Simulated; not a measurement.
# Local environments in twisted 1T-MgBr2 bilayer, 87.80° (78 atoms)

The cell holds 78 atoms: 26 Mg and 52 Br. Its edges and angles: a = 13.773 Å, b = 13.773 Å, c = 21.120 Å, α = 90.0°, β = 90.0°, γ = 120.0°. It derives from MgBr2 (1T-MgBr2). 1T-MgBr2 (a = 3.82 Å) under 1T-MgBr2 (a = 3.82 Å), bilayer, commensurate cell of 13 unit cells a layer, twist 87.80 deg; facing planes 3.12 Å apart; 12 Å of vacuum; layers as built, displaced by a Gaussian of 0.01 Å. Regions: layer 1, 39 atoms (13 Mg and 26 Br); layer 2, 39 atoms (13 Mg and 26 Br). Vacuum lies along c.

Computed with an electronic-structure code: Kohn-Sham DFT, PBE+D4, PAW (set soft_2), plane waves; cutoff 420 eV, Γ point, fixed occupations. Geometry: the geometry as built.

The whole cell was solved; only parts of it are printed.

A closer look about Br32, which bears the longest force: 24 atoms, nearest first, numbered in the order of the input, with positions taken from that point.

| atom | x | y | z | distance (Å) | bonds | Löwdin charge (e) | Fx | Fy | Fz (eV/Å) |
| --- | --- | --- | --- | --- | --- | --- | --- | --- | --- |
| Br32 | 0.00 | 0.00 | 0.00 | 0.00 | 3 | -0.61 | -0.033 | -0.088 | -0.615 |
| Mg31 | -0.53 | -2.14 | -1.51 | 2.67 | 6 | 1.41 | 0.053 | 0.064 | 0.029 |
| Mg34 | -1.60 | 1.53 | -1.52 | 2.68 | 6 | 1.41 | 0.087 | 0.000 | 0.082 |
| Mg4 | 2.14 | 0.63 | -1.51 | 2.70 | 6 | 1.41 | -0.085 | -0.093 | 0.001 |
| Br48 | 0.20 | 0.40 | 3.12 | 3.15 | 3 | -0.61 | -0.012 | 0.149 | 0.507 |
| Br36 | 0.53 | 2.13 | -3.00 | 3.72 | 3 | -0.61 | 0.022 | 0.006 | -0.176 |
| Br24 | -2.11 | -0.60 | -3.00 | 3.72 | 3 | -0.61 | -0.024 | -0.026 | -0.178 |
| Br33 | 1.59 | -1.52 | -3.02 | 3.74 | 3 | -0.62 | 0.034 | -0.009 | -0.043 |
| Br20 | -2.63 | -2.73 | 0.00 | 3.79 | 3 | -0.61 | -0.125 | -0.062 | -0.087 |
| Br5 | 2.64 | 2.74 | 0.00 | 3.81 | 3 | -0.61 | 0.030 | 0.078 | -0.098 |
| Br29 | 1.05 | -3.66 | -0.01 | 3.81 | 3 | -0.61 | 0.068 | -0.022 | 0.049 |
| Br2 | 3.71 | -0.91 | -0.02 | 3.82 | 3 | -0.61 | 0.066 | -0.020 | -0.026 |
| Br35 | -1.06 | 3.67 | -0.02 | 3.82 | 3 | -0.61 | 0.060 | 0.047 | -0.078 |
| Br23 | -3.71 | 0.94 | -0.01 | 3.83 | 3 | -0.61 | -0.024 | 0.070 | -0.056 |
| Br45 | -0.90 | -3.24 | 3.11 | 4.58 | 3 | -0.61 | 0.144 | -0.082 | -0.023 |
| Mg22 | -4.22 | -1.20 | -1.52 | 4.65 | 6 | 1.41 | -0.050 | -0.148 | 0.061 |
| Mg7 | 1.05 | 4.28 | -1.52 | 4.66 | 6 | 1.41 | 0.049 | 0.027 | 0.065 |
| Mg1 | 3.18 | -3.07 | -1.52 | 4.67 | 6 | 1.41 | 0.046 | 0.143 | 0.036 |
| Br42 | -3.53 | -0.51 | 3.11 | 4.73 | 3 | -0.61 | 0.049 | -0.072 | 0.104 |
| Br57 | 2.83 | -2.34 | 3.12 | 4.82 | 3 | -0.61 | 0.014 | -0.069 | -0.019 |
| Mg55 | 0.72 | -1.73 | 4.59 | 4.95 | 6 | 1.41 | -0.062 | -0.022 | 0.133 |
| Br63 | -2.46 | 3.17 | 3.11 | 5.07 | 3 | -0.61 | -0.100 | -0.075 | 0.062 |
| Mg46 | -1.93 | 1.02 | 4.62 | 5.11 | 6 | 1.41 | -0.009 | -0.017 | 0.005 |
| Br60 | 3.90 | 1.32 | 3.11 | 5.16 | 3 | -0.61 | 0.018 | -0.013 | 0.043 |

The column of bonds counts only the pairs Br-Mg within 3.08 Å; other neighbours, such as metal atoms beside each other in a compound, aren't counted, and periodic images can show an atom twice.

A closer look about Br21, picked at random: 26 atoms, nearest first, numbered in the order of the input, with positions taken from that point.

| atom | x | y | z | distance (Å) | bonds | Löwdin charge (e) | Fx | Fy | Fz (eV/Å) |
| --- | --- | --- | --- | --- | --- | --- | --- | --- | --- |
| Br21 | 0.00 | 0.00 | 0.00 | 0.00 | 3 | -0.61 | -0.065 | -0.052 | -0.138 |
| Mg31 | 0.51 | 2.13 | 1.49 | 2.65 | 6 | 1.41 | 0.053 | 0.064 | 0.029 |
| Mg28 | 1.58 | -1.54 | 1.49 | 2.66 | 6 | 1.41 | -0.067 | -0.047 | 0.079 |
| Mg19 | -2.14 | -0.64 | 1.48 | 2.68 | 6 | 1.41 | 0.080 | 0.049 | 0.080 |
| Br29 | 2.09 | 0.60 | 2.99 | 3.70 | 3 | -0.61 | 0.068 | -0.022 | 0.049 |
| Br20 | -1.59 | 1.54 | 3.00 | 3.73 | 3 | -0.61 | -0.125 | -0.062 | -0.087 |
| Br17 | -0.54 | -2.17 | 3.00 | 3.74 | 3 | -0.61 | 0.046 | 0.185 | -0.519 |
| Br33 | 2.63 | 2.74 | -0.02 | 3.80 | 3 | -0.62 | 0.034 | -0.009 | -0.043 |
| Br30 | 3.69 | -0.93 | 0.02 | 3.80 | 3 | -0.61 | 0.001 | -0.035 | -0.297 |
| Br24 | -1.07 | 3.66 | 0.00 | 3.82 | 3 | -0.61 | -0.024 | -0.026 | -0.178 |
| Br12 | -3.73 | 0.88 | -0.01 | 3.83 | 3 | -0.61 | 0.032 | 0.082 | -0.093 |
| Br9 | -2.66 | -2.77 | -0.01 | 3.84 | 3 | -0.61 | 0.000 | -0.053 | -0.074 |
| Br18 | 1.06 | -3.69 | 0.01 | 3.84 | 3 | -0.61 | -0.019 | 0.032 | -0.175 |
| Mg1 | 4.22 | 1.19 | 1.49 | 4.63 | 6 | 1.41 | 0.046 | 0.143 | 0.036 |
| Mg22 | -3.18 | 3.06 | 1.49 | 4.66 | 6 | 1.41 | -0.050 | -0.148 | 0.061 |
| Mg16 | -1.07 | -4.31 | 1.51 | 4.69 | 6 | 1.41 | -0.066 | 0.026 | -0.076 |
| Br32 | 1.04 | 4.27 | 3.00 | 5.32 | 3 | -0.61 | -0.033 | -0.088 | -0.615 |
| Br26 | 3.16 | -3.07 | 3.01 | 5.33 | 3 | -0.61 | 0.057 | -0.149 | -0.202 |
| Br8 | -4.25 | -1.23 | 3.00 | 5.34 | 3 | -0.61 | -0.060 | -0.160 | -0.142 |
| Mg37 | 5.27 | -2.46 | 1.48 | 6.00 | 6 | 1.41 | 0.052 | -0.070 | 0.096 |
| Mg34 | -0.55 | 5.79 | 1.49 | 6.01 | 6 | 1.41 | 0.087 | 0.000 | 0.082 |
| Mg4 | 3.18 | 4.89 | 1.49 | 6.02 | 6 | 1.41 | -0.085 | -0.093 | 0.001 |
| Mg10 | -5.83 | 0.29 | 1.51 | 6.03 | 6 | 1.41 | -0.044 | 0.011 | -0.062 |
| Mg25 | 2.64 | -5.22 | 1.49 | 6.04 | 6 | 1.41 | 0.040 | 0.073 | 0.015 |
| Mg7 | -4.80 | -3.38 | 1.48 | 6.05 | 6 | 1.41 | 0.049 | 0.027 | 0.065 |
| Br45 | 0.15 | 1.02 | 6.11 | 6.20 | 3 | -0.61 | 0.144 | -0.082 | -0.023 |

The column of bonds counts only the pairs Br-Mg within 3.08 Å; other neighbours, such as metal atoms beside each other in a compound, aren't counted, and periodic images can show an atom twice.

Length of the force by element:

| element | coordination | atoms | mean length of the force (eV/Å) | spread | least | most |
| --- | --- | --- | --- | --- | --- | --- |
| Br | all | 52 | 0.189 | 0.136 | 0.0486 | 0.622 |
| Mg | all | 26 | 0.104 | 0.0371 | 0.0202 | 0.168 |

Löwdin charges by element (they lack the spilled electrons, 0.062 e an atom on average):

| element | coordination | atoms | mean charge (e) | spread | least | most |
| --- | --- | --- | --- | --- | --- | --- |
| Br | all | 52 | -0.612 | 0.0021 | -0.616 | -0.605 |
| Mg | all | 26 | 1.41 | 3.0e-4 | 1.41 | 1.41 |

Only the Γ point is sampled, in a cell whose shortest periodic width is 12 Å. The Löwdin charges lack the electrons that the projection spills, 0.062 e an atom on average.

Run time: 25 s on 8 threads of Intel Xeon Platinum 8375C at 2.90GHz (Ice Lake), shared host (SCF and DOS, PBE+D4, MgBr2, 78 atoms, k-mesh 1×1×1, cutoff 420 eV).

[Hosts, paths, dates, database ids (printed as entryN), source tags and the programs' standing remarks are cut or masked in the printed files.]
